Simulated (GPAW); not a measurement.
# 1 ML Fe on W(001), 2 substrate layers: a ladder in the smearing

Wanted: the cheapest choice of the smearing that holds the magnetic results of 1 ML Fe on W(001), 2 substrate layers.

Calculated with GPAW 26.7.0; PBE; plane waves with GPAW's PAW setups, scalar-relativistic.

## Step 1: Starting point

The cell holds 3 atoms: 2 W and 1 Fe. Its edges and angles: a = 3.165 Å, b = 3.165 Å, c = 16.965 Å, α = 90.0°, β = 90.0°, γ = 90.0°. pseudomorphic film on the substrate's lattice, hard-sphere layer spacings, unrelaxed, 14 A of vacuum. Vacuum lies along c.

As a file:

```cif
data_structure
_symmetry_space_group_name_H-M 'P 1'
_symmetry_Int_Tables_number 1
_cell_length_a 3.1647
_cell_length_b 3.1647
_cell_length_c 16.9648
_cell_angle_alpha 90.000
_cell_angle_beta 90.000
_cell_angle_gamma 90.000
_cell_volume 169.91
loop_
_atom_site_label
_atom_site_type_symbol
_atom_site_fract_x
_atom_site_fract_y
_atom_site_fract_z
_atom_site_occupancy
W1 W 0.00000 0.00000 0.41262 1
W2 W 0.50000 0.50000 0.50589 1
Fe3 Fe 0.00000 0.00000 0.58738 1
```

## Step 2: Rung 1 (width 0.4 eV), start ferro +

A wide smearing converges easily but acts like a high temperature on the moments; each rung narrows it.

Input file order1.py:

```python
import json
import numpy as np
from ase import Atoms
from ase.parallel import paropen, parprint
from gpaw import GPAW

atoms = Atoms(['W', 'W', 'Fe'],
    cell=[[3.16469, 0.0, 0.0],
         [0.0, 3.16469, 0.0],
         [0.0, 0.0, 16.964776]],
    scaled_positions=[[0.0, 0.0, 0.41262],
         [0.5, 0.5, 0.505892],
         [0.0, 0.0, 0.58738]],
    pbc=True,
    magmoms=[0.0, 0.0, 2.8])
atoms.calc = GPAW(mode={'name': 'pw', 'ecut': 550},
    xc='PBE',
    kpts={'size': (8, 8, 1), 'gamma': True},
    occupations={'name': 'fermi-dirac', 'width': 0.4},
    convergence={'density': 1e-05, 'energy': 1e-05},
    maxiter=200,
    symmetry={'tolerance': 1e-4},
    txt='order1.txt')
e = atoms.get_potential_energy(force_consistent=True)
res = {'free_energy': e, 'energy_sigma0': atoms.get_potential_energy(), 'fermi_energy': atoms.calc.get_fermi_level()}
res['moments'] = atoms.get_magnetic_moments().tolist()
res['total'] = atoms.get_magnetic_moment()
parprint('site moments (muB):', np.round(res['moments'], 3))
parprint(f"total moment: {res['total']:.3f} muB")
parprint(f'free energy: {e:.6f} eV')
atoms.calc.write('order1.gpw')
with paropen('results.json', 'w') as f:
    json.dump(res, f)
```

The run is started by

```console
$ OMP_NUM_THREADS=1 mpirun -n 2 gpaw python order1.py > order1.log
```

What it wrote:

```text
site moments (muB): [ 0.115 -0.152  2.272]
total moment: 2.385 muB
free energy: -28.812508 eV

--- order1.txt ---
Input parameters:
  mode=PW(ecut=550),
  convergence={'density': 1e-05, 'energy': 1e-05},
  kpts=MonkhorstPack(size=(8, 8, 1), gamma=True),
  maxiter=200,
  occupations=Occupations(name='fermi-dirac', width=0.4),
  symmetry=Symmetry(tolerance=0.0001),
  xc=XC(name='PBE')

Diagonalizing LCAO Hamiltonian
Converting LCAO to pw mode
   .-------.
  /|       |
 * |       |
 | |       |
 | |       |
 | |       |
 | |       |
 | |       |
 | |       |
 | |       |
 | |       |
 Fe|  W    |
 | |       |
 | |       |
 W |       |
 | |       |
 | |       |
 | |       |
 | |       |
 | |       |
 | |       |
 | .-------.
 |/       /
 *-------*

Atoms  # Å, Bohr magnetons
|   | symbol |        x |        y |        z |    initial magnetic moments |
|---|--------|----------|----------|----------|-----------------------------|
| 0 |      W | 0.000000 | 0.000000 | 7.000006 | ( 0.0000,  0.0000,  0.0000) |
| 1 |      W | 1.582345 | 1.582345 | 8.582344 | ( 0.0000,  0.0000,  0.0000) |
| 2 |     Fe | 0.000000 | 0.000000 | 9.964770 | ( 0.0000,  0.0000,  2.8000) |

Unit cell  # Å
| periodic |        x |        y |         z |   lengths |    angles |
|----------|----------|----------|-----------|-----------|-----------|
|      yes | 3.164690 | 0.000000 |  0.000000 |  3.164690 | 90.000000 |
|      yes | 0.000000 | 3.164690 |  0.000000 |  3.164690 | 90.000000 |
|      yes | 0.000000 | 0.000000 | 16.964776 | 16.964776 | 90.000000 |

Number of symmetries: 8

BZ-sampling:
  Number of BZ points: 64
  Number of IBZ points: 15

  Monkhorst-Pack size: [8, 8, 1]
  Monkhorst-Pack shift: [0.0625, 0.0625, 0.0]

Plane wave coefficients: 5016
Cutoff: 550.0 eV

Spin-components: 2 (collinear spins)
Bands:           28
Projectors:      18
Spin-degeneracy: 1
Datatype:        complex128

Parallelization:
  kpt:    2
  domain: 1
  band:   1

Density:
  Valence electrons: 36.0
  Components: 2
  Grid points: [18 18 96]
  Charge: 0.0  # |e|

Potential:
  Grid points: [18 18 96]

[... setups left out ...]
Reference energy: -912162.797910  # eV

eigensolver:
  PPCG
  Converge bands: occupied
  niter=2

density mixing:
  MSR1-Mixer
  Pratt-step length: 0.05
  Maximum mixing coefficient: 0.75
  Old densities: 10
  SVD Regularization: 0.005
  Good broyden scale: 1.0
  Trust region scale: 1.0
  Backstep threshold: 4.0
  History deletion threshold: 6.0
  Fourier metric: weight=20.0, sigma=0.015

occupation numbers:
  Fermi-Dirac:
    width: 0.4000  # eV

poisson solver:
  ecut: 4400.0  # eV

xc functional:
  name: PBE with 2 nearest neighbor stencil

convergence criteria:
- Maximum integral of absolute [dens]ity change: 1e-05 electrons / valence electron
- Maximum [total energy] change in last 3 cyles: 1e-05 eV / valence electron
- Maximum integral of absolute [eigenst]ate change: 4e-08 eV^2 / valence electron
maximum number of iterations: 200

SCF iterations
|iter     |      energy | eigst |  dens |  magmom |
|---------|-------------|-------|-------|---------|
|iter:   1|       0s |  -30.104640 | +0.12 |       |  +2.8038|
|iter:   2|       6s |  -29.538366 | -1.18 | -0.81 |  +2.7560|
|iter:   3|      12s |  -28.555498 | -1.84 | -0.92 |  +2.7642|
|iter:   4|      18s |  -27.804857 | -1.27 | -1.06 |  +2.6987|
|iter:   5|      24s |  -27.647896 | -1.90 | -1.22 |  +2.6472|
|iter:   6|      30s |  -27.577656 | -2.26 | -1.32 |  +2.5798|
|iter:   7|      36s |  -27.571939 | -2.20 | -1.49 |  +2.4892|
|iter:   8|      42s |  -27.572620 | -3.32 | -1.68 |  +2.4535|
|iter:   9|      48s |  -27.590886 | -3.20 | -1.93 |  +2.3912|
|iter:  10|      54s |  -27.592177 | -3.92 | -2.24 |  +2.3776|
|iter:  11|      60s |  -27.593730 | -4.51 | -2.61 |  +2.3715|
|iter:  12|      66s |  -27.594789 | -4.83 | -2.70 |  +2.3689|
|iter:  13|      72s |  -27.595151 | -5.61 | -3.24 |  +2.3717|
|iter:  14|      78s |  -27.595269 | -5.99 | -3.51 |  +2.3776|
|iter:  15|      84s |  -27.595265c| -6.39 | -3.78 |  +2.3803|
|iter:  16|      90s |  -27.595215c| -6.64 | -3.78 |  +2.3819|
|iter:  17|      96s |  -27.595235c| -6.97 | -4.11 |  +2.3841|
|iter:  18|     102s |  -27.595201c| -7.51c| -4.24 |  +2.3848|
|iter:  19|     105s |  -27.595205c| -7.85c| -4.82 |  +2.3851|
|iter:  20|     108s |  -27.595212c| -8.00c| -5.03c|  +2.3853|

Converged in 20 steps
Energy contributions relative to reference atoms: (reference = -912162.797910)

Energy contributions:
  Kinetic:          -1.796980
  Coulomb:          -1.618040
  Zero:             -0.068055
  External:          0.000000
  Xc:              -22.894841
  Entropy:          -2.434592
  Spinorbit:         0.000000
  ----------------------------
  Free energy:     -28.812508
  Extrapolated:    -27.595212

dipole moment: (-19.462534, -19.462534, 0.006728)  # |e|*Ang

Total magnetic moment: (0.000000, 0.000000, 2.385316)

Local magnetic moments
|        x |        y |         z |
|----------|----------|-----------|
| 0.000000 | 0.000000 |  0.114569 |  # W    0
| 0.000000 | 0.000000 | -0.152194 |  # W    1
| 0.000000 | 0.000000 |  2.271875 |  # Fe   2

Fermi level: 0.370
Eigenvalues  # (at kpt = [0.000, 0.000, 0.000])
| band index |      eig [eV] | occ [0-1] |      eig [eV] | occ [0-1] |
|------------|---------------|-----------|---------------|-----------|
|          0 |       -73.475 |     1.000 |       -73.473 |     1.000 |
|        ... |               |           |               |           |
|         11 |        -3.511 |     1.000 |        -2.868 |     1.000 |
|         12 |        -2.193 |     0.998 |        -1.008 |     0.969 |
|         13 |        -1.723 |     0.995 |        -0.202 |     0.807 |
|         14 |        -1.723 |     0.995 |        -0.202 |     0.807 |
|         15 |        -1.567 |     0.992 |        -0.181 |     0.798 |
|         16 |        -1.047 |     0.972 |         0.214 |     0.596 |
|         17 |        -0.021 |     0.727 |         0.413 |     0.473 |
|         18 |        -0.021 |     0.727 |         0.413 |     0.473 |
|         19 |         0.116 |     0.654 |         0.813 |     0.248 |
|         20 |         0.729 |     0.289 |         1.430 |     0.066 |
|         21 |         1.074 |     0.147 |         1.532 |     0.052 |
|         22 |         2.656 |     0.003 |         2.856 |     0.002 |
|         23 |         2.656 |     0.003 |         2.856 |     0.002 |
|         24 |         3.138 |     0.001 |         3.402 |     0.001 |
|         25 |         4.129 |     0.000 |         4.233 |     0.000 |
|        ... |               |           |               |           |
|         27 |         4.507 |     0.000 |         4.563 |     0.000 |

No gap
No difference between direct/indirect transitions
```

It took 2 min on 2 MPI ranks of Arm Neoverse N1, shared host; peak memory 0.53 GiB.

Spin moment in the augmentation sphere by atom:

```csv
atom,spin moment in the augmentation sphere (μB)
W1,0.11
W2,-0.15
Fe3,2.27
```

Read from the output:

* magnetization: 2.385 μB
* final state: ferromagnetic

After 20 cycles the largest moment stands at 2.27 μB.

## Step 3: Rung 1 (width 0.4 eV), start antiferro q=(1/2,1/2,0) +-

The second start gives the energy difference between the two end states, the quantity that is followed up the ladder. Its q is in fractions of the reciprocal vectors of the first run's cell.

Input file order2.py:

```python
import json
import numpy as np
from ase import Atoms
from ase.parallel import paropen, parprint
from gpaw import GPAW

atoms = Atoms(['W', 'W', 'W', 'W', 'Fe', 'Fe'],
    cell=[[6.32938, 0.0, 0.0],
         [3.16469, 3.16469, 0.0],
         [0.0, 0.0, 16.964776]],
    scaled_positions=[[0.0, 0.0, 0.41262],
         [0.5, 0.0, 0.41262],
         [0.0, 0.5, 0.505892],
         [0.5, 0.5, 0.505892],
         [0.0, 0.0, 0.58738],
         [0.5, 0.0, 0.58738]],
    pbc=True,
    magmoms=[0.0, 0.0, 0.0, 0.0, 2.8, -2.8])
atoms.calc = GPAW(mode={'name': 'pw', 'ecut': 550},
    xc='PBE',
    kpts={'size': (4, 8, 1), 'gamma': True},
    occupations={'name': 'fermi-dirac', 'width': 0.4},
    convergence={'density': 1e-05, 'energy': 1e-05},
    maxiter=200,
    symmetry={'tolerance': 1e-4},
    txt='order2.txt')
e = atoms.get_potential_energy(force_consistent=True)
res = {'free_energy': e, 'energy_sigma0': atoms.get_potential_energy(), 'fermi_energy': atoms.calc.get_fermi_level()}
res['moments'] = atoms.get_magnetic_moments().tolist()
res['total'] = atoms.get_magnetic_moment()
parprint('site moments (muB):', np.round(res['moments'], 3))
parprint(f"total moment: {res['total']:.3f} muB")
parprint(f'free energy: {e:.6f} eV')
atoms.calc.write('order2.gpw')
with paropen('results.json', 'w') as f:
    json.dump(res, f)
```

The run is started by

```console
$ OMP_NUM_THREADS=1 mpirun -n 2 gpaw python order2.py > order2.log
```

What it wrote:

```text
UserWarning: Initial realspace grid (35,25,96) inconsistent with symmetries.
UserWarning: Initial realspace grid (35,25,96) inconsistent with symmetries.
UserWarning: Using symmetrized grid: (35,35,96).

UserWarning: Using symmetrized grid: (35,35,96).

site moments (muB): [ 0.188 -0.188 -0.    -0.     2.357 -2.357]
total moment: -0.000 muB
free energy: -57.671574 eV

--- order2.txt ---
Input parameters:
  mode=PW(ecut=550),
  convergence={'density': 1e-05, 'energy': 1e-05},
  kpts=MonkhorstPack(size=(4, 8, 1), gamma=True),
  maxiter=200,
  occupations=Occupations(name='fermi-dirac', width=0.4),
  symmetry=Symmetry(tolerance=0.0001),
  xc=XC(name='PBE')

Diagonalizing LCAO Hamiltonian
Converting LCAO to pw mode

       Fe   W Fe   W

       W      W

Atoms  # Å, Bohr magnetons
|   | symbol |        x |        y |        z |    initial magnetic moments |
|---|--------|----------|----------|----------|-----------------------------|
| 0 |      W | 0.000000 | 0.000000 | 7.000006 | ( 0.0000,  0.0000,  0.0000) |
| 1 |      W | 3.164690 | 0.000000 | 7.000006 | ( 0.0000,  0.0000,  0.0000) |
| 2 |      W | 1.582345 | 1.582345 | 8.582344 | ( 0.0000,  0.0000,  0.0000) |
| 3 |      W | 4.747035 | 1.582345 | 8.582344 | ( 0.0000,  0.0000,  0.0000) |
| 4 |     Fe | 0.000000 | 0.000000 | 9.964770 | ( 0.0000,  0.0000,  2.8000) |
| 5 |     Fe | 3.164690 | 0.000000 | 9.964770 | ( 0.0000,  0.0000, -2.8000) |

Number of symmetries: 4

BZ-sampling:
  Number of BZ points: 32
  Number of IBZ points: 13

  Monkhorst-Pack size: [4, 8, 1]
  Monkhorst-Pack shift: [0.125, 0.0625, 0.0]

Plane wave coefficients: 9986
Cutoff: 550.0 eV

[...]
Converged in 33 steps
Energy contributions relative to reference atoms: (reference = -1824325.595820)

Energy contributions:
  Kinetic:          -3.517803
  Coulomb:          -3.303738
  Zero:             -0.135588
  External:          0.000000
  Xc:              -46.036072
  Entropy:          -4.678373
  Spinorbit:         0.000000
  ----------------------------
  Free energy:     -57.671574
  Extrapolated:    -55.332388

dipole moment: (-101.475259, -38.928649, 0.012793)  # |e|*Ang

Total magnetic moment: (0.000000, 0.000000, -0.000001)

Local magnetic moments
|        x |        y |         z |
|----------|----------|-----------|
| 0.000000 | 0.000000 |  0.187791 |  # W    0
| 0.000000 | 0.000000 | -0.187791 |  # W    1
| 0.000000 | 0.000000 | -0.000000 |  # W    2
| 0.000000 | 0.000000 | -0.000000 |  # W    3
| 0.000000 | 0.000000 |  2.357462 |  # Fe   4
| 0.000000 | 0.000000 | -2.357462 |  # Fe   5

Fermi level: 0.362
Eigenvalues  # (at kpt = [0.000, 0.000, 0.000])
| band index |      eig [eV] | occ [0-1] |      eig [eV] | occ [0-1] |
|------------|---------------|-----------|---------------|-----------|
|          0 |       -73.476 |     1.000 |       -73.476 |     1.000 |
|        ... |               |           |               |           |
|         28 |        -1.101 |     0.975 |        -1.101 |     0.975 |
|         29 |        -0.521 |     0.901 |        -0.521 |     0.901 |
|         30 |        -0.521 |     0.901 |        -0.521 |     0.901 |
|         31 |        -0.423 |     0.877 |        -0.423 |     0.877 |
[...]
|         41 |         2.264 |     0.009 |         2.264 |     0.009 |
|         42 |         2.762 |     0.002 |         2.762 |     0.002 |
|         43 |         2.762 |     0.002 |         2.762 |     0.002 |
|        ... |               |           |               |           |
|         47 |         3.806 |     0.000 |         3.806 |     0.000 |

No gap
No difference between direct/indirect transitions
```

Run time: 16 min. Hardware: 2 MPI ranks; peak memory 1.2 GiB; 31 min of CPU time.

Spin moment in the augmentation sphere by atom:

```csv
atom,spin moment in the augmentation sphere (μB)
W1,0.19
W2,-0.19
W3,0.00
W4,0.00
Fe5,2.36
Fe6,-2.36
```

Read from the output:

- magnetization: 0 μB
- final state: antiferromagnetic

This start lies -23.3 meV a seeded atom from the first; its largest moment is 2.36 μB.

## Step 4: Rung 2 (width 0.2 eV), start ferro +

order1.py is the script of step 2 with these lines changed:

```diff
@@ -18,3 +18,3 @@
     kpts={'size': (8, 8, 1), 'gamma': True},
-    occupations={'name': 'fermi-dirac', 'width': 0.4},
+    occupations={'name': 'fermi-dirac', 'width': 0.2},
     convergence={'density': 1e-05, 'energy': 1e-05},
```

The run is started by

```console
$ OMP_NUM_THREADS=1 mpirun -n 2 gpaw python order1.py > order1.log
```

What it wrote:

```text
site moments (muB): [ 0.264 -0.189  2.479]
total moment: 2.767 muB
free energy: -27.867869 eV

--- order1.txt ---
Input parameters:
  mode=PW(ecut=550),
  convergence={'density': 1e-05, 'energy': 1e-05},
  kpts=MonkhorstPack(size=(8, 8, 1), gamma=True),
  maxiter=200,
  occupations=Occupations(name='fermi-dirac', width=0.2),
  symmetry=Symmetry(tolerance=0.0001),
  xc=XC(name='PBE')

Diagonalizing LCAO Hamiltonian
[...]
|         14 |        -1.841 |     1.000 |        -0.117 |     0.945 |
[...]
|         23 |         2.691 |     0.000 |         2.965 |     0.000 |
|         24 |         3.154 |     0.000 |         3.465 |     0.000 |
|         25 |         4.165 |     0.000 |         4.341 |     0.000 |
|        ... |               |           |               |           |
|         27 |         4.498 |     0.000 |         4.601 |     0.000 |

No gap
No difference between direct/indirect transitions

[key lines of the parts left out:]
Free energy:     -27.867869
Converged in 22 steps
dipole moment: (-19.471117, -19.471117, 0.004701)  # |e|*Ang
Fermi level: 0.451
```

Run time: 2.2 min. Hardware: 2 MPI ranks; peak memory 0.56 GiB.

Numbers from this step:

```
magnetization  : 2.767 μB
final state    : ferromagnetic
largest moment : 2.479 μB
```

The largest moment moves by +0.21 μB from rung 1, at 1.1 times its CPU time.

## Step 5: Rung 2 (width 0.2 eV), start antiferro q=(1/2,1/2,0) +-

order2.py is the script of step 3 with these lines changed:

```diff
@@ -21,3 +21,3 @@
     kpts={'size': (4, 8, 1), 'gamma': True},
-    occupations={'name': 'fermi-dirac', 'width': 0.4},
+    occupations={'name': 'fermi-dirac', 'width': 0.2},
     convergence={'density': 1e-05, 'energy': 1e-05},
```

The run is started by

```console
$ OMP_NUM_THREADS=1 mpirun -n 2 gpaw python order2.py > order2.log
```

What it wrote:

```text
UserWarning: Initial realspace grid (35,25,96) inconsistent with symmetries.
UserWarning: Initial realspace grid (35,25,96) inconsistent with symmetries.
UserWarning: Using symmetrized grid: (35,35,96).

UserWarning: Using symmetrized grid: (35,35,96).

site moments (muB): [ 0.354 -0.354 -0.    -0.     2.637 -2.637]
total moment: 0.000 muB
free energy: -55.935541 eV

--- order2.txt ---
Input parameters:
[...]
|         31 |        -0.323 |     0.977 |        -0.323 |     0.977 |
[...]
|         41 |         2.335 |     0.000 |         2.335 |     0.000 |
|         42 |         2.864 |     0.000 |         2.864 |     0.000 |
|         43 |         2.864 |     0.000 |         2.864 |     0.000 |
|        ... |               |           |               |           |
|         47 |         3.912 |     0.000 |         3.912 |     0.000 |

No gap
No difference between direct/indirect transitions

[key lines of the parts left out:]
Free energy:     -55.935541
Converged in 27 steps
dipole moment: (-101.516486, -38.948021, 0.005999)  # |e|*Ang
Fermi level: 0.423
```

It took 13 min on 2 MPI ranks; peak memory 1.2 GiB.

Read from the output:

```
magnetization  : 0 μB
final state    : antiferromagnetic
largest moment : 2.637 μB
```

This start lies -99.9 meV a seeded atom from the first, a change of -76.6 meV since rung 1; its largest moment is 2.64 μB.

## Step 6: Rung 3 (width 0.1 eV), start ferro +

order1.py is the script of step 4 with these lines changed:

```diff
@@ -18,3 +18,3 @@
     kpts={'size': (8, 8, 1), 'gamma': True},
-    occupations={'name': 'fermi-dirac', 'width': 0.2},
+    occupations={'name': 'fermi-dirac', 'width': 0.1},
     convergence={'density': 1e-05, 'energy': 1e-05},
```

The run is started by

```console
$ OMP_NUM_THREADS=1 mpirun -n 2 gpaw python order1.py > order1.log
```

What it wrote:

```text
site moments (muB): [ 0.385 -0.217  2.496]
total moment: 2.930 muB
free energy: -27.612404 eV

--- order1.txt ---
Input parameters:
  mode=PW(ecut=550),
  convergence={'density': 1e-05, 'energy': 1e-05},
  kpts=MonkhorstPack(size=(8, 8, 1), gamma=True),
  maxiter=200,
  occupations=Occupations(name='fermi-dirac', width=0.1),
  symmetry=Symmetry(tolerance=0.0001),
  xc=XC(name='PBE')

Diagonalizing LCAO Hamiltonian
[...]
|         14 |        -1.845 |     1.000 |        -0.098 |     0.997 |
[...]
|         23 |         2.687 |     0.000 |         3.013 |     0.000 |
|         24 |         3.160 |     0.000 |         3.483 |     0.000 |
|         25 |         4.151 |     0.000 |         4.367 |     0.000 |
|        ... |               |           |               |           |
|         27 |         4.493 |     0.000 |         4.621 |     0.000 |

No gap
No difference between direct/indirect transitions

[key lines of the parts left out:]
Free energy:     -27.612404
Converged in 22 steps
dipole moment: (-19.472967, -19.472967, 0.002326)  # |e|*Ang
Fermi level: 0.487
```

Elapsed: 2.2 min, on 2 MPI ranks; peak memory 0.56 GiB; 4.3 min of CPU time.

Read from the output:

| Item | Value |
| --- | --- |
| magnetization | 2.930 μB |
| final state | ferromagnetic |
| largest moment | 2.496 μB |

The largest moment moves by +0.02 μB from rung 2, at 1.0 times its CPU time.

[end of part 1 of 2]

[Logs and program files are shortened in this print: banners, set-up blocks, solver, clock and traceback lines can be left out without a mark of their own.]

[Logs are printed without paths, hosts, clocks, repeated set-up lines and the standing remarks that a program may print on its own settings, such as how far it seeks lower states.]

[Hosts, paths, dates, database ids (printed as entryN), source tags and the programs' standing remarks are cut or masked in the printed files.]

[Where a cell is said to come from a database of computed structures, the database is the Materials Project.]
